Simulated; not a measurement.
# Calculated records

```xyz
9
Lattice="4.021 0.000 0.000 -2.010 3.482 0.000 0.000 0.000 34.387" Properties=species:S:1:pos:R:3 subject="3-layer 1T-SbSI (AA) in a perpendicular field" method="plane-wave DFT, PBE-D4, built-in PAW (and 2 further levels or steps)" program="unnamed code" settings_of_one_run="cutoff 420 eV, 12×12×1 k-mesh, smearing width 0.02585 eV, 3 layers, stack 3-layer 1T-SbSI (AA), PAW set soft 2" cost="8 runs, 4.3 min in all on 4 threads of AMD EPYC 9R45 (Zen 5), shared host (the runs of this entry)" notes="The program’s warnings: xc potential rough in thin density. Semilocal functionals give gaps that are too small, and excitons are not included. Spin-orbit coupling is left out, which matters for the bands of elements this heavy." gap_without_field="1.01 eV" ionisation_energy_upper_face="6.02 eV" electron_affinity_upper_face="5.02 eV" step_between_the_vacuum_levels="1.02 eV" equivalent_conductor_thickness_atoms_held="16.7 Å"
I     2.010    1.161    9.000
Sb    0.000    0.000   11.144
S     0.000    2.321   12.474
I     2.010    1.161   15.457
Sb    0.000    0.000   17.600
S     0.000    2.321   18.929
I     2.010    1.161   21.912
Sb    0.000    0.000   24.056
S     0.000    2.321   25.387
```

[Logs are printed without paths, hosts, clocks, repeated set-up lines and the standing remarks that a program may print on its own settings, such as how far it seeks lower states.]

[Hosts, paths, dates, database ids (printed as entryN), source tags and the programs' standing remarks are cut or masked in the printed files.]

[Maps of the electrostatic potential energy from the program leave out the sawtooth potential of an applied field or a dipole correction, so their vacuum need not be flat; planar profiles and work functions include it.]
